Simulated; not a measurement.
Consider Ta2Fe in the C11b ordering, space group I4/mmm.

It takes space group I4/mmm (No. 139, tetragonal). The conventional cell has a = 3.107 Å, b = 3.107 Å, c = 9.827 Å, α = 90.00°, β = 90.00°, γ = 90.00°. Nearest to Fe lie 8 Ta at 2.67 Å. Ta has 4 Fe at 2.67 Å and 4 Ta at 2.88 Å nearest. Farther neighbours are not listed.

```xyz
3
Lattice="3.1065 0.0000 0.0000 0.0000 3.1065 0.0000 1.5533 1.5533 4.9136" Properties=species:S:1:pos:R:3 pbc="T T T"
Fe    0.0000    0.0000    0.0000
Ta    3.1065    3.1065    3.3875
Ta    1.5533    1.5533    1.5261
```

Computed with an electronic-structure code: DFT PBE, scalar-relativistic, plane waves, PAW. Settings: cutoff 420 eV, 8×8×8 k-mesh, Gaussian occupations, smearing width 0.15 eV, collinear spin, 12×12×12 scattering mesh, 2×2×2 q-mesh, starting moments 1.32 -0.15 -0.15 μB. The run is spin-polarised. The resistivity is not converged: the component that moves most changes by 21 % between the two finest meshes at 300 K. No spin–orbit coupling, which matters for Ta. The structure is a hand-built model.

Phonon-limited, linearised Boltzmann equation on a 12x12x12 mesh.

The structure was built from a prototype and need not be the compound's stable phase.

Predict the resistivity against temperature.

Above the Debye range the phonon population grows as T, and so does the scattering: the resistivity is close to linear in T. The resistivity is 17.1 μΩ cm at 300 K (along x), going as T^1.0 above 200 K; 23.8 μΩ cm at 300 K (along z), going as T^1.0 above 200 K.

The resistivity by temperature; values in μΩ cm:

| temperature (K) | along x | along z |
| --- | --- | --- |
| 20 | 0.0212 | 0.0309 |
| 50 | 0.777 | 1.09 |
| 77 | 2.42 | 3.36 |
| 100 | 4.06 | 5.64 |
| 150 | 7.59 | 10.5 |
| 200 | 10.9 | 15.2 |
| 300 | 17.1 | 23.8 |
| 400 | 22.9 | 31.9 |
| 600 | 33.7 | 47.1 |
| 800 | 43.8 | 61.4 |

Run time: 5.7 min on 4 threads of Arm Neoverse V2, shared host (DFPT phonons and electron-phonon coupling, PBE, spin-polarised, Ta2Fe, 3 atoms, k-mesh 8×8×8, cutoff 420 eV, q-mesh 2×2×2, dense mesh 12×12×12).

[Logs are printed without paths, hosts, clocks, repeated set-up lines and the standing remarks that a program may print on its own settings, such as how far it seeks lower states.]

[Hosts, paths, dates, database ids (printed as entryN), source tags and the programs' standing remarks are cut or masked in the printed files.]
